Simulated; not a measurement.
## 1T-CdCl2 bilayer, AA: dipole of the cell against applied field, fitted and tested on a withheld row

System: 1T-CdCl2 bilayer, AA, 4 Cl and 2 Cd in the cell. Cell as run: a = 3.851, b = 3.851, c = 26.783 Å, angles 90.0, 90.0, 120.0°, 6 atoms. From the study “1T-CdCl2 bilayer (AA) in a perpendicular field”.

Method: plane-wave DFT, PBE-D3(BJ), built-in PAW; response to a field along the normal, atoms held. The program's warnings: xc potential rough in thin density. Semilocal functionals give gaps that are too small, and excitons are not included. The field series itself is without spin-orbit coupling.

The table, with one value held back:

```csv
applied field (V/Å),dipole of the cell (e·Å)
-0.2,-0.1127
-0.1,-0.0563
0,0.0000
0.1,0.0563
0.2,0.1127
0.35,?
```

Fit the rows given and predict the dipole of the cell at applied field = 0.35 V/Å.

**Law.** In a weak field the induced dipole is proportional to the field, so the points should lie on a straight line whose intercept is the permanent dipole. In symbols, p = c0 + c1 F, with dipole of the cell in e·Å.

**Fit.** Least squares on 5 rows: the means are -5.5511e-18 for F and 2.7756e-18 for the value; the sums about the means are Sxx = 0.1 and Sxy = 0.05634. So c1 = Sxy/Sxx = 0.5634 and c0 = 2.7756e-18 − c1 × (-5.5511e-18) = 0.

```csv
applied field (V/Å),computed,fit,computed − fit
-0.2,-0.1127,-0.11268,-0.00002
-0.1,-0.0563,-0.05634,0.00004
0,0.0000,0.00000,0.00000
0.1,0.0563,0.05634,-0.00004
0.2,0.1127,0.11268,0.00002
```

The slope, 0.563 e Å²/V, is the response of the cell; times 14.40 eV Å it is a polarisability volume α of 8.11 Å³. Over the cell's area of 12.84 Å², 4πα/A = 7.94 Å, which in a slab model is d (1 − 1/ε).

**Prediction.** At applied field = 0.35 V/Å the law predicts 0.19719 e·Å. The computed value is 0.1973 e·Å, 0.00011 above the prediction (0.1 % of it). The row lies beyond the fitted rows, so this is an extrapolation. The miss is 3.9 times the rms residual of the fit, 0.00003.

Measured cost of this study's runs, whether or not they are used above (PBE-D3(BJ), CdCl2, 6 atoms, k-mesh 12×12×1, cutoff 420 eV), all on 4 threads of AMD EPYC 7R13 (Zen 3), shared host:

| run | runs | wall time |
| --- | --- | --- |
| SCF, bands and DOS | 2 | 17 to 18 s each |
| SCF and bands | 4 | 10 to 11 s each |

[Logs are printed without paths, hosts, clocks, repeated set-up lines and the standing remarks that a program may print on its own settings, such as how far it seeks lower states.]

[Hosts, paths, dates, database ids (printed as entryN), source tags and the programs' standing remarks are cut or masked in the printed files.]

[Maps of the electrostatic potential energy from the program leave out the sawtooth potential of an applied field or a dipole correction, so their vacuum need not be flat; planar profiles and work functions include it.]
